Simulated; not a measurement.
**GaCu2SnSe2O2, from a guessed structure to a relaxed one**

This structure for GaCu2SnSe2O2 is made up. Its elements were placed in a known structure type with a cell scaled to their sizes. What cell does the guess relax to, and how far off was it?

Method: DFT, PBEsol, plane-wave PAW, files of the set soft_1, scalar-relativistic, ferromagnetic start, cell and ions relaxed at zero pressure; PAW set soft_1, in the first sound run; inputs show where later runs differ.

## Step 1: Starting point

The structure is monoclinic, space group C2 (No. 5). Conventional cell: a = 7.501 Å, b = 10.417 Å, c = 5.303 Å, α = 90.00°, β = 134.96°, γ = 90.00°. Sn has 2 O at 2.21 Å and 2 Se at 2.34 Å nearest. Nearest to Se lie 1 Ga at 2.33 Å and 1 Sn at 2.34 Å and 2 Cu at 2.34 to 2.38 Å. Ga has 2 O at 2.21 Å and 2 Se at 2.33 Å nearest. Nearest to Cu lie 2 O at 2.22 Å and 2 Se at 2.38 Å. Nearest to Cu lie 2 O at 2.25 Å and 2 Se at 2.34 Å. Nearest to O lie 1 Ga at 2.21 Å and 1 Sn at 2.21 Å and 2 Cu at 2.22 to 2.25 Å. Farther neighbours and most contacts between anions are not listed.

## Step 2: Relaxation of the guess

The guessed cell has no reason to be at equilibrium. It is relaxed with the atoms, within the space group of the guess.

File input.yaml:

```yaml
crystal:
  lattice:
    - [3.7505, -5.2085, 0.0]
    - [3.7505, 5.2085, 0.0]
    - [-3.747168502, 0.0, 3.752404192]
  atoms:
    - { symbol: Sn, position: [0.4913, 0.5087, 0.0] }
    - { symbol: Se, position: [0.3777, 0.1239, 0.5033] }
    - { symbol: Se, position: [0.8761, 0.6223, 0.4967] }
    - { symbol: Ga, position: [0.759, 0.241, 0.5] }
    - { symbol: Cu, position: [0.9883, 0.0117, 0.0], spin: 0.6 }
    - { symbol: Cu, position: [0.2623, 0.7377, 0.5], spin: 0.6 }
    - { symbol: O, position: [0.1239, 0.3709, 0.9911] }
    - { symbol: O, position: [0.6291, 0.8761, 0.0089] }
magnetization:
  spin_polarized: true
kpoints:
  mp_grid: { grid: [6, 6, 7] }
scf:
  occupations: { method: fermi_dirac, width: 0.05 }
hamiltonian:
  xc: pbesol
  pseudopotentials: { kind: paw, paw: { folder: soft_1 }, xc_functional: pbe }
relax:
  f_tol: 0.015
  max_steps: 70
  cell: {}
output:
  forces: true
  stress: true
```

Launch:

```
$ dft run input.yaml --threads 4 --pin off --max-ram 10240MiB --backend cpu --events-out ev --progress --plain --runs-dir out
```

Numbers of over 12 decimals in the logs are rounded to 6 here.

The program printed:

```text
Engine: dft, aarch64-unknown-linux-gnu
Pseudopotentials: kind: paw
Pseudopotential: Sn, paw, valence charge 14, recommended cutoff 420 eV (normal), soft_1/Sn.paw
Pseudopotential: Se, paw, valence charge 16, recommended cutoff 420 eV (normal), soft_1/Se.paw
Pseudopotential: Ga, paw, valence charge 13, recommended cutoff 420 eV (normal), soft_1/Ga.paw
Pseudopotential: Cu, paw, valence charge 19, recommended cutoff 420 eV (normal), soft_1/Cu.paw
Pseudopotential: O, paw, valence charge 6, recommended cutoff 420 eV (normal), soft_1/O.paw
Functional definition: PBEsol
  exchange = pbesol_x
  correlation = pbesol_c
Crystal: 8 atoms, lattice volume = 146.603 Å³
Basis set: ecut = 420 eV, 2897 PW (Γ), exchange–correlation on 90×90×72 points (8 copies of the dense FFT grid, shifted against one another)
Bands: 67, of which v1, the nominal top of the filled ones, is band 55 counted from 1 (54 counted from 0)
Symmetry: 2 space group operations
Space group: C2 (ITA 5), of the structure as read, at distance tolerance 5.3e-5 Å
Magnetic group: BNS 5.13 (UNI 20), of the structure as read, at distance tolerance 5.3e-5 Å
k-points: 76 of 252 (time reversal used)
Non-local potential: Sn, projectors of the file, l = 0: 2, l = 1: 2, l = 2: 2, l = 3: 1
Non-local potential: Se, projectors of the file, l = 0: 2, l = 1: 2, l = 2: 3, l = 3: 1
Non-local potential: Ga, projectors of the file, l = 0: 2, l = 1: 2, l = 2: 3, l = 3: 1
Non-local potential: Cu, projectors of the file, l = 0: 3, l = 1: 2, l = 2: 3, l = 3: 1
Non-local potential: O, projectors of the file, l = 0: 2, l = 1: 2, l = 2: 1
PAW form: soft (Blöchl's): semilocal exchange-correlation on the pseudo side does not see the compensation charge
PAW frozen core: Sn, regenerated for the run's functional, and the local potential with it (the file was generated under x = pbe(κ = 0.804, μ = 0.219515), c = pbe(β = 0.066725))
PAW frozen core: Se, regenerated for the run's functional, and the local potential with it (the file was generated under x = pbe(κ = 0.804, μ = 0.219515), c = pbe(β = 0.066725))
PAW frozen core: Ga, regenerated for the run's functional, and the local potential with it (the file was generated under x = pbe(κ = 0.804, μ = 0.219515), c = pbe(β = 0.066725))
PAW frozen core: Cu, regenerated for the run's functional, and the local potential with it (the file was generated under x = pbe(κ = 0.804, μ = 0.219515), c = pbe(β = 0.066725))
PAW frozen core: O, regenerated for the run's functional, and the local potential with it (the file was generated under x = pbe(κ = 0.804, μ = 0.219515), c = pbe(β = 0.066725))
PAW one-centre angular grid: Sn, 590 points (default); XC on 64 Gauss nodes
PAW one-centre angular grid: Se, 590 points (default); XC on 64 Gauss nodes
PAW one-centre angular grid: Ga, 590 points (default); XC on 64 Gauss nodes
PAW one-centre angular grid: Cu, 590 points (default); XC on 64 Gauss nodes
PAW one-centre angular grid: O, 110 points (default); XC on 64 Gauss nodes
Initial density: superposition of atomic densities (chi_scale 0.1, normalization cell, long waves kept (reshape's long-wave potential 0.11 eV rms))
Starting moments: Σ|m| = 1.2 μB on 2 of 8 sites
Initial wavefunctions: pseudopotential atomic-orbital guess
Functional: x = pbesol(κ = 0.804, μ = 0.123457), c = pbesol(β = 0.046)
SCF iter   1: F=—  HF=-34839.740947 eV  |F-HF|=—  |Δ(HF+E_count)|=         —  Δρ=6.04e-2 (↑4.34e-2 ↓6.04e-2)  dr2=9.03e0  dr2_m=1.48e0  M=0.049 μB ∫|m|=0.154 μB  β_m=0.30  ethr=3.10e-3  ⟨swp⟩=6.1  Hψ=38579  notcnv=0  defer=8
preconditioner: auto → Kerker (q_TF=auto, 2.597 Å⁻¹)  [metal: Δε(μ)=0.005 eV  Ē_g=13.819 eV  σ=0.050 eV  W_gap=0.03  n_scr=36 (ndim 8)  ℏωp=26.2 eV  f_vac=0.019  D(μ)=2.50/eV (n_scr^D=14)]
spin=Collinear: Kerker preconditioning applied to the charge; magnetization (m = ρ↑ − ρ↓) channel mixes plain (no charge-response kernel on spin).
SCF iter   2: F=—  HF=-34838.463932 eV  |F-HF|=—  |Δ(HF+E_count)|=    1.28e0  Δρ=3.08e-2 (↑3.08e-2 ↓2.74e-2)  dr2=1.64e0  dr2_m=7.42e-1  M=0.046 μB ∫|m|=0.146 μB  β_m=0.30  ethr=3.10e-3  ⟨swp⟩=2.0  Hψ=17861  notcnv=0  defer=690
SCF iter   3: F=—  HF=-34838.305182 eV  |F-HF|=—  |Δ(HF+E_count)|=   1.59e-1  Δρ=2.10e-2 (↑2.10e-2 ↓1.92e-2)  dr2=7.09e-1  dr2_m=3.99e-1  M=0.034 μB ∫|m|=0.116 μB  β_m=0.30  ethr=1.50e-3  ⟨swp⟩=2.0  Hψ=12511  notcnv=0  defer=717
SCF iter   4: F=—  HF=-34838.213837 eV  |F-HF|=—  |Δ(HF+E_count)|=   9.13e-2  Δρ=1.81e-2 (↑1.81e-2 ↓8.10e-3)  dr2=2.13e-1  dr2_m=2.07e-1  M=0.034 μB ∫|m|=0.101 μB  β_m=0.30  ethr=6.50e-4  ⟨swp⟩=2.5  Hψ=13410  notcnv=0  defer=727
SCF iter   5: F=—  HF=-34838.199241 eV  |F-HF|=—  |Δ(HF+E_count)|=   1.46e-2  Δρ=1.24e-2 (↑1.24e-2 ↓6.99e-3)  dr2=7.02e-2  dr2_m=1.15e-1  M=0.026 μB ∫|m|=0.080 μB  β_m=0.30  ethr=1.95e-4  ⟨swp⟩=2.2  Hψ=14465  notcnv=0  defer=721
SCF iter   6: F=—  HF=-34838.196946 eV  |F-HF|=—  |Δ(HF+E_count)|=   2.30e-3  Δρ=8.06e-3 (↑5.97e-3 ↓8.06e-3)  dr2=7.77e-3  dr2_m=6.50e-2  M=0.018 μB ∫|m|=0.061 μB  β_m=0.30  ethr=6.44e-5  ⟨swp⟩=2.0  Hψ=15064  notcnv=0  defer=721
SCF iter   7: F=—  HF=-34838.203414 eV  |F-HF|=—  |Δ(HF+E_count)|=   6.47e-3  Δρ=7.82e-3 (↑2.76e-3 ↓7.82e-3)  dr2=2.37e-2  dr2_m=3.66e-2  M=0.013 μB ∫|m|=0.047 μB  β_m=0.30  ethr=7.13e-6  ⟨swp⟩=2.0  Hψ=12197  notcnv=0  defer=721
Mixer restart at iter 7: flushing history
spin-set hold released at iteration 7 (site moments contracting): the magnetisation degrees of freedom join the quasi-Newton model from the next iteration; the mixer history was flushed
SCF iter   8: F=—  HF=-34838.206664 eV  |F-HF|=—  |Δ(HF+E_count)|=   3.25e-3  Δρ=5.30e-3 (↑2.54e-3 ↓5.30e-3)  dr2=8.02e-3  dr2_m=2.03e-2  M=0.010 μB ∫|m|=0.037 μB  β_m=0.65  ethr=7.13e-6  ⟨swp⟩=2.0  Hψ=11346  notcnv=0  defer=708
SCF iter   9: F=—  HF=-34838.214748 eV  |F-HF|=—  |Δ(HF+E_count)|=   8.08e-3  Δρ=3.16e-3 (↑2.39e-3 ↓3.16e-3)  dr2=2.96e-2  dr2_m=2.17e-4  M=0.001 μB ∫|m|=0.008 μB  β_m=0.47  ethr=7.13e-6  ⟨swp⟩=2.0  Hψ=18063  notcnv=0  defer=708
SCF iter  10: F=—  HF=-34838.207965 eV  |F-HF|=—  |Δ(HF+E_count)|=   6.78e-3  Δρ=3.96e-4 (↑3.96e-4 ↓2.14e-4)  dr2=3.11e-4  dr2_m=1.98e-5  M=0.001 μB ∫|m|=0.006 μB  β_m=0.73  ethr=7.13e-6  ⟨swp⟩=2.0  Hψ=18461  notcnv=0  defer=707
SCF iter  11: F=—  HF=-34838.208377 eV  |F-HF|=—  |Δ(HF+E_count)|=   4.12e-4  Δρ=3.44e-4 (↑3.44e-4 ↓1.44e-4)  dr2=2.33e-4  dr2_m=1.82e-5  M=0.001 μB ∫|m|=0.003 μB  β_m=0.87  ethr=2.86e-7  ⟨swp⟩=2.0  Hψ=16407  notcnv=0  defer=706
[...]
relax step  19: F+E_penalty+E_count = -34840.28573172 eV  Δ(F+E_penalty+E_count) = -1.157e-4 eV  max|allowed force component| = 1.225e-3 eV/Å  Δτ_max = 0.0045 Å  P = +0.000 GPa  Ω = 137.269 Å³  energy of the carried Pulay correction = +9.273e-3 eV  (15 SCF iters, accepted)
relax step  20: F+E_penalty+E_count = -34840.28582601 eV  Δ(F+E_penalty+E_count) = -9.429e-5 eV  max|allowed force component| = 1.479e-3 eV/Å  Δτ_max = 0.0000 Å  P = -0.002 GPa  Ω = 137.269 Å³  stress off target by 1.09e-1 GPa  SCF on the basis re-selected at this cell (its energy is not comparable with the rows above)  (13 SCF iters)
relax step  21: F+E_penalty+E_count = -34840.28602348 eV  Δ(F+E_penalty+E_count) = -1.975e-4 eV  max|allowed force component| = 1.141e-2 eV/Å  Δτ_max = 0.0053 Å  P = +0.010 GPa  Ω = 137.280 Å³  energy of the carried Pulay correction = -5.162e-5 eV  (9 SCF iters, dr2 threshold 2.97e-8 eV, accepted)
relax step  22: F+E_penalty+E_count = -34840.28610429 eV  Δ(F+E_penalty+E_count) = -8.081e-5 eV  max|allowed force component| = 5.302e-3 eV/Å  Δτ_max = 0.0017 Å  P = +0.005 GPa  Ω = 137.263 Å³  energy of the carried Pulay correction = -2.546e-5 eV  (9 SCF iters, dr2 threshold 1.11e-8 eV, accepted)
iter 1 solved again at ethr=1.29e-7 eV; its pass at ethr=3.10e-3 eV (dr2=1.41e-4 eV) is discarded
SCF iter   1: F=—  HF=-34840.285944 eV  |F-HF|=—  |Δ(HF+E_count)|=         —  Δρ=8.43e-5 (↑8.43e-5 ↓8.43e-5)  dr2=8.75e-7  dr2_m=1.19e-12  M=-0.000 μB ∫|m|=0.000 μB  β_m=0.30  ethr=1.29e-7  ⟨swp⟩=4.0  Hψ=67236  notcnv=0
preconditioner: auto → Kerker (q_TF=auto, 2.625 Å⁻¹)  [metal: Δε(μ)=0.010 eV  Ē_g=13.774 eV  σ=0.050 eV  W_gap=0.05  n_scr=38 (ndim 8)  ℏωp=27.1 eV  f_vac=0.065  D(μ)=3.17/eV (n_scr^D=18)]
spin=Collinear: Kerker preconditioning applied to the charge; magnetization (m = ρ↑ − ρ↓) channel mixes plain (no charge-response kernel on spin).
SCF iter   2: F=—  HF=-34840.286055 eV  |F-HF|=—  |Δ(HF+E_count)|=   1.11e-4  Δρ=5.94e-5 (↑5.94e-5 ↓5.94e-5)  dr2=4.32e-7  dr2_m=6.18e-13  M=-0.000 μB ∫|m|=0.000 μB  β_m=0.65  ethr=8.03e-10  ⟨swp⟩=2.0  Hψ=16182  notcnv=0
SCF iter   3: F=—  HF=-34840.286163 eV  |F-HF|=—  |Δ(HF+E_count)|=   1.08e-4  Δρ=5.07e-6 (↑5.07e-6 ↓5.07e-6)  dr2=8.03e-8  dr2_m=8.54e-15  M=0.000 μB ∫|m|=0.000 μB  β_m=0.47  ethr=3.96e-10  ⟨swp⟩=2.0  Hψ=13133  notcnv=0
SCF iter   4: F=—  HF=-34840.286163 eV  |F-HF|=—  |Δ(HF+E_count)|=   3.29e-8  Δρ=6.38e-7 (↑6.38e-7 ↓6.38e-7)  dr2=1.21e-9  dr2_m=4.96e-15  M=-0.000 μB ∫|m|=0.000 μB  β_m=0.45  ethr=7.36e-11  ⟨swp⟩=2.0  Hψ=18182  notcnv=0
SCF iter   5: F=—  HF=-34840.286163 eV  |F-HF|=—  |Δ(HF+E_count)|=   2.76e-7  Δρ=2.79e-7 (↑2.78e-7 ↓2.79e-7)  dr2=4.49e-10  dr2_m=2.37e-15  M=-0.000 μB ∫|m|=0.000 μB  β_m=0.66  ethr=1.11e-12  ⟨swp⟩=2.0  Hψ=16064  notcnv=0
SCF iter   6: F=—  HF=-34840.286163 eV  |F-HF|=—  |Δ(HF+E_count)|=  1.82e-10  Δρ=2.96e-7 (↑2.96e-7 ↓2.95e-7)  dr2=4.00e-10  dr2_m=5.55e-16  M=-0.000 μB ∫|m|=0.000 μB  β_m=0.65  ethr=1.00e-12  ⟨swp⟩=2.0  Hψ=11157  notcnv=0
SCF iter   7: F=—  HF=-34840.286163 eV  |F-HF|=—  |Δ(HF+E_count)|=  3.64e-11  Δρ=1.12e-7 (↑1.12e-7 ↓1.12e-7)  dr2=1.10e-10  dr2_m=8.84e-17  M=-0.000 μB ∫|m|=0.000 μB  β_m=0.67  ethr=1.00e-12  ⟨swp⟩=1.9  Hψ=10551  notcnv=0
SCF iter   8: F=-34840.286163 eV  HF=-34840.286163 eV  |F-HF|=2.18e-11  |Δ(HF+E_count)|=    0.00e0  Δρ=7.81e-8 (↑7.81e-8 ↓7.81e-8)  dr2=4.54e-11  dr2_m=3.56e-17  M=-0.000 μB ∫|m|=0.000 μB  ethr=1.00e-12  ⟨swp⟩=3.2  Hψ=27428  notcnv=0
the starting moments were not kept: the SCF closed with an absolute magnetisation of 4.0e-9 μB, where they sum to 1.2 μB in size (2 sites). That is at most 0.1 of that sum. Measured as dr2_m measures the in/out step, that magnetisation stands 1.7e-18 eV from none, at or under the dr2_threshold of 8.0e-11 eV: it is no larger than a step whose dr2_m would equal this threshold.
SCF 23 converged in 8 iterations: F = -34840.286163 eV  dr2 = 4.54e-11
relax step  23: F+E_penalty+E_count = -34840.28616294 eV  Δ(F+E_penalty+E_count) = -5.864e-5 eV  max|allowed force component| = 5.296e-3 eV/Å  Δτ_max = 0.0000 Å  P = +0.005 GPa  Ω = 137.263 Å³  stress off target by 1.86e-2 GPa  SCF on the basis re-selected at this cell (its energy is not comparable with the rows above)  (8 SCF iters)
basis re-selected at this cell: Δ(F+E_penalty+E_count) = -5.864e-5 eV, ΔP = +0.001 GPa vs the last step (what re-selecting the basis moved, of the pressure what is left beyond the Pulay correction that the steps carried, after the strain that the cell walked since its last selection, with what the two solves' SCF thresholds leave and, on support functions, any second-order correction that the steps lacked; it is no m [...]
SCF converged after 8 iterations
Magnetization: -0.0000 μB (54.5000 up, 54.5000 down)
Absolute magnetization: 0.0000 μB (∫|ρ↑−ρ↓|, with the PAW one-centre terms)
Spin contamination: 0.0000 ħ² per cell (⟨S²⟩ above its minimum at these occupations)
Per-site moments (μB) at R_I (Å): [(-2.262726909113399e-10, 0.959797), (-3.475200882019277e-10, 0.983449), (-3.475200514761313e-10, 0.983449), (2.8567222541456745e-11, 0.774155), (-1.314076165150752e-10, 0.834721), (-8.09718238210134e-11, 0.842715), (-4.947526078171907e-10, 0.774155), (-4.947526254936721e-10, 0.774155)]
Free energy (F): -34840.286163 eV
Harris-Foulkes:  -34840.286163 eV  (|F-HF|=2.18e-11)
Internal energy: -34840.260150 eV  (E = F + TS)
E sigma→0 (E₀):  -34840.273156 eV
Entropy (-TS):   -0.026013 eV (-3.252 meV/atom)
Fermi energy:    9.544308 eV
--- Per-component energies (eV) ---
  E_band       = -1829.144179
  E_kinetic    = 1354.302277
  E_local      = -19831.147891  (includes V_loc(G=0)·N_el)
  E_nonlocal   = 1254.020515
  E_hartree    = 9376.999534
  E_xc         = -631.754414
  E_vxc        = -671.802653  (∫ρ·V_xc dr)
  E_paw        = -14299.633487  (= ΣΔE_a)
  E_vpaw       = -2688.518665  (= ΣTr[D̂ρ^β])
  E_aug_tail   = 0.002917  (compensation charges beyond the density's cutoff)
  E_ewald      = -12066.697304
  E_core_change = 3.647703  (= ΣΔE_core)
  E_smearing   = -0.026013  (= −TS)
  E_closure    = 0.000000  (closes the sum)
  Σ components = -34840.286163   (vs F -34840.286163, Δ=0.00e0)
--- Forces (eV/Å), atoms counted from 1 ---
  atom   1  Sn     0.00000000     0.00116930     0.00000000
  atom   2  Se     0.00092180     0.00282067    -0.00529637
  atom   3  Se    -0.00092180     0.00282067     0.00529637
  atom   4  Ga    -0.00000000     0.00206246     0.00000000
  atom   5  Cu     0.00000000    -0.00170619    -0.00000000
  atom   6  Cu    -0.00000000     0.00142354     0.00000000
  atom   7  O      0.00109757    -0.00429422     0.00028833
  atom   8  O     -0.00109757    -0.00429422    -0.00028833
  max |Σ_I F_I| component: 2.02e-6 eV/Å
--- Stress (GPa, compression-positive) ---
        0.008703      -0.000000       0.014007
       -0.000000       0.009062       0.000000
        0.014007       0.000000      -0.001300
  P = ⅓ Tr σ = 0.0055 GPa (0.055 kbar)
--- Relaxed structure (21 steps of the walk, 19 accepted, 2 SCFs on fresh bases) ---
  F+E_penalty+E_count = -34840.28616294 eV   max|allowed force component| = 5.296e-3 eV/Å   (the final SCF, on the basis selected at the relaxed cell)
  cell:  # Å, volume = 137.2633 Å³
    - [3.861190, -5.337601, 0.192418]
    - [3.861190, 5.337601, 0.192418]
    - [-3.665245, -5.163070276064624e-18, 3.147446]
  atoms:
    - { symbol: Sn, position: [0.437336, 0.562664, -6.938893903907228e-18] }
    - { symbol: Se, position: [0.371423, 0.084333, 0.483695] }
    - { symbol: Se, position: [0.915667, 0.628577, 0.516305] }
    - { symbol: Ga, position: [0.765498, 0.234502, 0.500000] }
    - { symbol: Cu, position: [0.978841, 0.021159, 0.0] }
    - { symbol: Cu, position: [0.296993, 0.703007, 0.500000] }
    - { symbol: O, position: [0.062693, 0.320752, 0.950511] }
    - { symbol: O, position: [0.679248, 0.937307, 0.049489] }
```

It took 19 min on 4 threads of Arm Neoverse V1, shared host; peak memory 1.3 GiB.

The steps of the relaxation (22 of 23):

```tsv
step	energy less that of the first step (eV)	largest force component (eV/Å)	pressure (GPa)	volume (Å³)
1	0.0000	5.4256	0.52	146.60
2	-1.4250	1.2186	-1.99	145.11
3	-1.8548	0.6641	1.96	137.95
4	-1.9480	0.4900	0.64	138.87
5	-2.0408	0.2520	-0.11	137.97
6	-2.0547	0.1292	-0.08	137.52
7	-2.0611	0.0654	-0.36	138.07
8	-2.0638	0.0503	0.01	137.40
9	-2.0649	0.0368	0.03	137.24
10	-2.0660	0.0286	0.06	137.10
11	-2.0673	0.0438	-0.05	137.15
13	-2.0428	0.3708	0.23	136.34
14	-2.0725	0.0500	-0.22	137.65
15	-2.0746	0.1000	0.22	137.06
16	-2.0768	0.0358	-0.09	137.43
17	-2.0772	0.0214	0.06	137.22
18	-2.0771	0.0222	-0.03	137.27
19	-2.0773	0.0012	0.00	137.27
20*	-2.0774	0.0015	0.00	137.27
21	-2.0776	0.0114	0.01	137.28
22	-2.0777	0.0053	0.00	137.26
23*	-2.0777	0.0053	0.01	137.26
```

Relaxation steps marked * repeat the geometry before them on a plane-wave basis chosen anew for their cell, so energy and pressure can jump there. Other such steps can lie between the rows shown. Relaxation steps 13, 18 were tried and not accepted.

The run keeps the 2 symmetry operations that it works with, so distortions that break them were not tested.

```tsv
cell as run	before	after	change
a (Å)	6.418	6.591	+2.7 %
b (Å)	6.418	6.591	+2.7 %
c (Å)	5.303	4.831	-8.9 %
α (°)	114.39	115.18	+0.7 %
β (°)	114.39	115.18	+0.7 %
γ (°)	108.49	108.17	-0.3 %
volume (Å³/atom)	18.33	17.16	-6.4 %
```

The atoms that moved most (Å, as changes of fractional coordinates times the final cell):

```tsv
atom	dx	dy	dz	length
Sn1	0.000	0.576	0.000	0.576
Cu6	0.000	-0.370	0.000	0.370
O8	0.281	0.059	0.149	0.324
O7	-0.281	0.059	-0.149	0.324
Se3	0.105	-0.178	0.071	0.218
Se2	-0.105	-0.178	-0.071	0.218
Cu5	0.000	0.101	0.000	0.101
Ga4	0.000	-0.069	0.000	0.069
```

Numbers from this step:

| Quantity | Value |
| --- | --- |
| free energy | -34840.2862 eV |
| energy at zero smearing | -34840.2732 eV |
| smearing term TS | 0.02601 eV |
| Fermi energy | 9.544 eV |
| electrons | 109 |
| symmetry operations | 2 |
| pressure | 0.005488 GPa |

The shortest distance of each pair, which need not be the same contact before and after:

```tsv
pair	guess (Å)	relaxed (Å)
Ga–O	2.212	1.877
Cu–O	2.219	2.024
O–Sn	2.213	2.327
Cu–Se	2.341	2.384
Ga–Se	2.331	2.426
```

The relaxation ends with a largest force component of 0.0053 eV/Å and a pressure of 0.01 GPa. No moment survives the cycle: this start ends non-magnetic.

(Continued in part 2 of 2.)

[Logs are printed without paths, hosts, clocks, repeated set-up lines and the standing remarks that a program may print on its own settings, such as how far it seeks lower states.]

[Hosts, paths, dates, database ids (printed as entryN), source tags and the programs' standing remarks are cut or masked in the printed files.]
